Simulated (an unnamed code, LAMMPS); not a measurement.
# Gaps and forces of glassy 63ZnO-37GeO2 (mol %) (102 atoms) up the ladder of functionals, part 3 of 3

Aim: see how levels and forces of glassy 63ZnO-37GeO2 (mol %) (102 atoms) change from semilocal to hybrid functionals, and at what cost.

unnamed code; Kohn-Sham DFT, PBE, PAW (set soft_2), plane waves.

The cell: 27 Zn, 16 Ge and 59 O. The quench rate of 50 K/ps is orders of magnitude faster than experiment. The starting topology of bonds comes from the classical model. The Brillouin zone is sampled at Γ only, in a cell whose shortest periodic width is 11 Å.

So far. Step 6 (Functional LDA): Forces differ from the reference by 165 meV/Å r.m.s., 20 % of their size; the pressure by -9.6 GPa and the gap by -0.10 eV. Step 7 (Functional PBEsol): Forces differ from the reference by 76 meV/Å r.m.s., 9.1 % of their size; the pressure by -4.8 GPa and the gap by -0.056 eV.

### 9. The reference in detail

With the settings judged, the reference run is read for its physics.

Neighbours are counted within 2.50 Å (O-Zn), 2.17 Å (O-Ge).

Length of the force by element and coordination:

| element | coordination | atoms | mean length of the force (eV/Å) | spread | least | most |
| --- | --- | --- | --- | --- | --- | --- |
| Ge | all | 16 | 1.15 | 0.507 | 0.424 | 2.11 |
| O | all | 59 | 1.54 | 0.656 | 0.169 | 2.77 |
| O | 2 | 17 | 1.60 | 0.612 | 0.460 | 2.77 |
| O | 3 | 30 | 1.76 | 0.491 | 0.398 | 2.66 |
| O | 4 | 11 | 0.943 | 0.662 | 0.169 | 2.13 |
| O | 5 | 1 | 0.311 | 0 | 0.311 | 0.311 |
| Zn | all | 27 | 0.845 | 0.337 | 0.301 | 1.46 |
| Zn | 3 | 3 | 1.06 | 0.235 | 0.785 | 1.36 |
| Zn | 4 | 20 | 0.797 | 0.334 | 0.301 | 1.46 |
| Zn | 5 | 4 | 0.922 | 0.341 | 0.405 | 1.31 |

Löwdin charges by element and coordination (they lack the spilled electrons, 0.063 e an atom on average):

| element | coordination | atoms | mean charge (e) | spread | least | most |
| --- | --- | --- | --- | --- | --- | --- |
| Ge | all | 16 | 1.56 | 0.0392 | 1.48 | 1.65 |
| O | all | 59 | -0.98 | 0.141 | -1.26 | -0.765 |
| O | 2 | 17 | -0.848 | 0.0798 | -0.981 | -0.765 |
| O | 3 | 30 | -0.984 | 0.0953 | -1.25 | -0.775 |
| O | 4 | 11 | -1.15 | 0.105 | -1.26 | -1.01 |
| O | 5 | 1 | -1.23 | 0 | -1.23 | -1.23 |
| Zn | all | 27 | 1.46 | 0.0221 | 1.42 | 1.50 |
| Zn | 3 | 3 | 1.46 | 0.008 | 1.45 | 1.47 |
| Zn | 4 | 20 | 1.46 | 0.0213 | 1.42 | 1.50 |
| Zn | 5 | 4 | 1.43 | 0.0188 | 1.42 | 1.46 |

Density of states as counts of states in windows of 1 eV (from the Fermi level), total and the larger projections:

| from (eV) | to (eV) | total | O p | Zn d | Zn s |
| --- | --- | --- | --- | --- | --- |
| -10 | -9 | 10.5 | 6.1 | 0.7 | 0.3 |
| -9 | -8 | 9.8 | 5.7 | 1.1 | 0.3 |
| -8 | -7 | 48.1 | 21.0 | 20.8 | 1.9 |
| -7 | -6 | 124.7 | 33.1 | 84.6 | 2.4 |
| -6 | -5 | 131.1 | 25.0 | 100.1 | 2.3 |
| -5 | -4 | 72.0 | 32.9 | 31.6 | 2.2 |
| -4 | -3 | 71.5 | 52.8 | 12.5 | 1.4 |
| -3 | -2 | 82.6 | 69.5 | 9.1 | 0.7 |
| -2 | -1 | 50.6 | 42.7 | 6.0 | 0.3 |
| -1 | 0 | 14.9 | 13.1 | 1.3 | 0.1 |
| 0 | 1 | 2.0 | 0.1 | 0.0 | 1.0 |
| 1 | 2 | 0.3 | 0.1 | 0.0 | 0.1 |
| 2 | 3 | 13.2 | 2.8 | 0.1 | 5.1 |
| 3 | 4 | 18.1 | 3.4 | 0.1 | 6.2 |
| 4 | 5 | 21.8 | 3.7 | 0.1 | 6.5 |

The curve was stored every 0.100 eV, coarse against its broadening of 0.08 eV, so these counts are rough.

Between -26 and -10 eV lie 286 more states.

The levels nearest the highest filled one (over half full), pooled over k-points and spins:

| level less the highest filled one (eV) | occupation |
| --- | --- |
| -0.6 | 2 |
| -0.470 | 2 |
| -0.270 | 2 |
| -0.186 | 2 |
| -0.101 | 2 |
| 0 | 2 |
| 0.658 | 0 |
| 2.37 | 0 |
| 2.57 | 0 |
| 2.68 | 0 |
| 2.82 | 0 |
| 2.94 | 0 |

Valence density in the ab plane at fractional z = 0.097, with atoms of Zn and Ge and O within 0.2 Å of it. It is the smooth field of the valence electrons, not physical close to the nuclei.

Ten steps, logarithmic in the rise over the least value, from '0' (0 e/Å³) to '9' (32 e/Å³), each cell a mean:
```
1332100000000000012322100000000
1100000000000000026862100000011
1000012210000000137973222101111
0000135541000000013433555323421
0000135642000000001113565348952
0000024431000000000001343237851
0000001111000011110000011113321
0000000111100011110000000023432
0000000133310001100000000124542
1000001356531012210000112123332
3210001256531013321001256421112
8631000123210012321001368521126
8620000000000012221000134321126
3210000000000001110000011234322
0000000000000000000000001255421
0000000000000000000000000234310
0000000000000011100000000011100
0000000000001233210000000001110
1000000000001466420000000001332
2100000000001355310000000013565
2100000000000122100000000013565
2332100000000000000011100001232
3786200000000000000123210000011
3796200000000000001133210000001
```
Columns run along a (11.2 Å), rows up along b (11.2 Å). Atoms in or near the plane, at fractional coordinates: Zn at (0.07, 0.03), Zn at (0.01, 0.49), Ge at (0.62, 0.90), Ge at (0.90, 0.79), O at (0.75, 0.82), O at (0.22, 0.81), O at (0.94, 0.16), O at (0.48, 0.21), O at (0.30, 0.58).

Electrostatic potential energy in the ab plane at fractional z = 0.097, with atoms of Zn and Ge and O within 0.2 Å of it. With pseudopotentials it is smooth inside the atoms' cores, unlike the true potential.

Ten even steps from '0' (-34 eV) to '9' (12 eV), each cell a mean:
```
6334789999999999875447899999998
8888899999999999741014799999998
8999999899999999730003678987788
8999972159999999852124102653247
8999960028999999987676100420014
8999985469999999999999756620014
8999998888999999999999999863357
9999998778999999999999999985258
9999998865799998889999999983028
8899999710179875457999865786568
3478999820289863247898411268875
0148999987899975468998300158841
0148999999999998789998632478841
3478999999999999999999887854675
8889999999999999999999999820388
9999999999999999999999999954699
9999999999999999999999999988899
9999999999999865899999999888889
9999999999999500499999999888667
7999999999999621599999999996101
7888999999999988999999999997101
6435799999999999999999999999867
3001589999999999999976899999997
3001489999999999998876899999997
```
Columns run along a (11.2 Å; values clipped at the 3rd and 97th percentile), rows up along b (11.2 Å). Atoms in or near the plane, at fractional coordinates: Zn at (0.07, 0.03), Zn at (0.01, 0.49), Ge at (0.62, 0.90), Ge at (0.90, 0.79), O at (0.75, 0.82), O at (0.22, 0.81), O at (0.94, 0.16), O at (0.48, 0.21), O at (0.30, 0.58).

Mean Löwdin charges: Ge +1.56, O -0.98, Zn +1.46 e (they miss 0.72 % of the electrons, so they add up to more than the cell's charge). The largest share in the top eV of filled states is O p (87 % of the projected weight), and in the lowest eV of empty states Zn s (51 % of the projected weight).

### 10. Local order

Bonds and neighbours are counted at the geometry of the runs.

Density 4.60 g/cm³, 13.69 Å³ an atom.

g(r), total and by pair (bins of 0.2 Å):

| r (Å) | total | O-O | O-Zn | O-Ge | Zn-Zn | Zn-Ge | Ge-Ge |
| --- | --- | --- | --- | --- | --- | --- | --- |
| 1.60 | 0.38 | 0.00 | 0.00 | 2.10 | 0.00 | 0.00 | 0.00 |
| 1.80 | 1.98 | 0.00 | 0.20 | 10.60 | 0.00 | 0.00 | 0.00 |
| 2.00 | 2.55 | 0.00 | 8.34 | 0.00 | 0.00 | 0.00 | 0.00 |
| 2.20 | 0.20 | 0.00 | 0.66 | 0.00 | 0.00 | 0.00 | 0.00 |
| 2.40 | 0.05 | 0.00 | 0.18 | 0.00 | 0.00 | 0.00 | 0.00 |
| 2.60 | 0.38 | 0.58 | 0.15 | 0.17 | 1.51 | 0.00 | 0.00 |
| 2.80 | 1.36 | 3.54 | 0.13 | 0.00 | 1.73 | 0.16 | 0.00 |
| 3.00 | 0.99 | 1.76 | 0.42 | 0.13 | 2.19 | 1.00 | 0.47 |
| 3.20 | 1.11 | 1.58 | 0.34 | 0.11 | 2.07 | 3.26 | 1.69 |
| 3.40 | 1.36 | 1.44 | 0.91 | 0.52 | 2.27 | 3.12 | 3.80 |
| 3.60 | 0.76 | 0.72 | 0.75 | 0.62 | 0.94 | 1.31 | 0.00 |
| 3.80 | 1.02 | 0.86 | 1.15 | 1.60 | 0.74 | 0.36 | 0.31 |
| 4.00 | 0.97 | 0.44 | 1.33 | 1.89 | 0.38 | 0.32 | 0.54 |
| 4.20 | 0.99 | 0.52 | 1.23 | 1.73 | 0.78 | 0.43 | 1.46 |
| 4.40 | 1.11 | 0.61 | 1.44 | 1.79 | 0.64 | 0.72 | 1.35 |
| 4.60 | 1.09 | 0.72 | 1.58 | 1.36 | 0.43 | 0.92 | 0.60 |
| 4.80 | 1.15 | 1.09 | 1.44 | 0.90 | 0.99 | 0.95 | 1.32 |
| 5.00 | 0.99 | 1.02 | 0.91 | 0.90 | 0.73 | 1.35 | 1.92 |
| 5.20 | 0.86 | 1.22 | 0.61 | 0.54 | 0.91 | 0.71 | 1.76 |
| 5.40 | 0.97 | 1.42 | 0.59 | 0.67 | 0.98 | 1.33 | 0.58 |

Bonds by pair of elements; cutoffs follow the first minimum of g(r), held within bounds set by covalent radii, and pairs that aren't listed don't count as bonded:

| pair A-B | cutoff (Å) | bonds | mean length (Å) | spread (Å) | shortest (Å) | B about A | A about B |
| --- | --- | --- | --- | --- | --- | --- | --- |
| O-Zn | 2.5 | 109 | 2.02 | 0.099 | 1.86 | 1.85 | 4.04 |
| O-Ge | 2.17 | 64 | 1.73 | 0.025 | 1.67 | 1.08 | 4 |

How many atoms have how many bonded neighbours:

| element | mean | 2 | 3 | 4 | 5 |
| --- | --- | --- | --- | --- | --- |
| Ge | 4 | 0 | 0 | 16 | 0 |
| O | 2.93 | 17 | 30 | 11 | 1 |
| Zn | 4.04 | 0 | 3 | 20 | 4 |

Oxygen atoms by the number of network formers (Si, P, Ge, B, Al, As, Ga) bound to them:

| network formers bound to O | O atoms | per cent |
| --- | --- | --- |
| 0 | 10 | 16.9 |
| 1 | 34 | 57.6 |
| 2 | 15 | 25.4 |

Network units: each former by its oxygen neighbours and how many of them bridge to another former:

| former | O neighbours | bridging O | atoms |
| --- | --- | --- | --- |
| Ge | 4 | 0 | 3 |
| Ge | 4 | 1 | 2 |
| Ge | 4 | 2 | 7 |
| Ge | 4 | 3 | 2 |
| Ge | 4 | 4 | 2 |

Rings of the network by King's shortest-path rule, up to 12 atoms, one path for each pair of neighbours; H, halogens, alkali and alkaline-earth atoms are left out, and the last column divides by all other atoms, bonded or not:

| ring size (atoms) | rings | per network atom |
| --- | --- | --- |
| 4 | 21 | 0.206 |
| 6 | 45 | 0.441 |
| 8 | 64 | 0.627 |
| 10 | 32 | 0.314 |
| 12 | 7 | 0.069 |

For some of the pairs, g(r) has its first main peak near 2.8 Å (O-O), 2.0 Å (O-Zn), 1.7 Å (O-Ge), 3.3 Å (Zn-Ge) and 3.3 Å (Ge-Ge). With the cutoffs above, all Ge atoms have 4, 51 % of O atoms have 3 and 74 % of Zn atoms have 4 bonded neighbours. Counting bonds to Ge alone, not to Zn, 25 % of the oxygens join two of these atoms and 58 % one; 17 % join none. The commonest Ge unit has 4 oxygens, 2 of them shared with other formers (7 of 16 atoms). Rings of 8 atoms are the most common (38 % of those counted); sizes run from 4 to 12, where the search stops.

A closer look about O44, which has 4 bonded neighbours where the commonest count for O is 3: 10 atoms, nearest first, numbered in the order of the input, with positions taken from that point.

| atom | x | y | z | distance (Å) | bonds | Löwdin charge (e) | Fx | Fy | Fz (eV/Å) |
| --- | --- | --- | --- | --- | --- | --- | --- | --- | --- |
| O44 | 0.00 | 0.00 | 0.00 | 0.00 | 4 | -1.23 | -0.39 | -0.44 | 0.57 |
| Zn24 | -1.22 | -1.45 | 0.40 | 1.93 | 4 | 1.45 | -0.25 | 0.23 | -0.30 |
| Zn1 | 1.86 | -0.27 | -0.47 | 1.94 | 4 | 1.44 | 0.30 | 0.34 | -0.94 |
| Zn12 | 0.26 | 0.63 | 1.87 | 1.99 | 4 | 1.42 | -0.08 | 1.10 | 0.10 |
| Zn8 | 0.12 | 1.94 | -0.46 | 2.00 | 5 | 1.46 | 0.30 | 1.08 | -0.68 |
| O95 | -0.37 | -1.30 | 2.34 | 2.70 | 4 | -1.02 | 0.96 | 0.71 | -1.03 |
| O98 | 2.17 | 1.65 | -0.29 | 2.75 | 3 | -1.01 | -1.39 | -0.82 | 1.60 |
| O88 | -1.85 | 2.26 | -0.53 | 2.97 | 4 | -1.21 | 0.06 | -0.33 | 0.09 |
| O47 | 0.10 | 2.56 | 1.68 | 3.06 | 3 | -1.00 | -0.51 | -1.68 | -0.43 |
| O66 | -3.03 | -0.57 | 0.37 | 3.11 | 3 | -1.00 | 1.37 | -0.11 | 1.40 |

The column of bonds counts only the pairs O-Zn within 2.50 Å, O-Ge within 2.17 Å; other neighbours, such as metal atoms beside each other in a compound, aren't counted, and periodic images can show an atom twice.

### 11. Summary of results

```
free energy per atom                             : -1880.4176 eV/atom
pressure                                         : 6.397 GPa
r.m.s. force component                           : 0.8335 eV/Å
gap (highest filled to lowest empty level) : 0.6579 eV
wall time of the 5 DFT runs                      : 8.8 min
```

**Reading.** In order of size, the gap is 0.556 eV (LDA), 0.602 eV (PBEsol), 0.658 eV (PBE), 1.11 eV (r2SCAN) and 2.27 eV (HSE06). Among the changes of functional, dispersion, potentials or spin set against this reference, functional HSE06 moves the forces most, by 200 meV/Å r.m.s. (24 %). The gap changes by +1.61 eV with HSE06.

Between filled and empty levels lie 0.658 eV (at Γ alone); a semilocal functional tends to put such gaps too low. In a disordered cell it changes from sample to sample, and tail or defect levels can set it. With the cutoffs above, all Ge atoms have 4, 51 % of O atoms have 3 and 74 % of Zn atoms have 4 bonded neighbours.

**Limits.** The geometry was minimised with a classical potential after classical dynamics and isn't relaxed at this level: its force components are 0.83 eV/Å r.m.s. The pressure of 6.4 GPa belongs to a cell and atoms that aren't relaxed at this level.

Measured cost of this study's runs, whether or not they are used above (Zn27Ge16O59, 102 atoms), on shared hosts:

| program | run | level | k-mesh | cutoff | hardware | wall time |
| --- | --- | --- | --- | --- | --- | --- |
| unnamed code | SCF and DOS | PBE | 1×1×1 | 420 eV | 4 threads of Intel Xeon Platinum 8559C (Emerald Rapids) | 25 s |
| unnamed code | SCF and DOS | HSE06 | 1×1×1 | 420 eV | 4 threads of Intel Xeon Platinum 8559C (Emerald Rapids) | 7 min |
| unnamed code | SCF and DOS | r2SCAN | 1×1×1 | 500 eV | 4 threads of Intel Xeon Platinum 8559C (Emerald Rapids) | 46 s |
| unnamed code | SCF and DOS | LDA | 1×1×1 | 420 eV | 4 threads of Intel Xeon Platinum 8559C (Emerald Rapids) | 19 s |
| unnamed code | SCF and DOS | PBEsol | 1×1×1 | 420 eV | 4 threads of Intel Xeon Platinum 8559C (Emerald Rapids) | 18 s |

[Logs are printed without paths, hosts, clocks, repeated set-up lines and the standing remarks that a program may print on its own settings, such as how far it seeks lower states.]

[Hosts, paths, dates, database ids (printed as entryN), source tags and the programs' standing remarks are cut or masked in the printed files.]
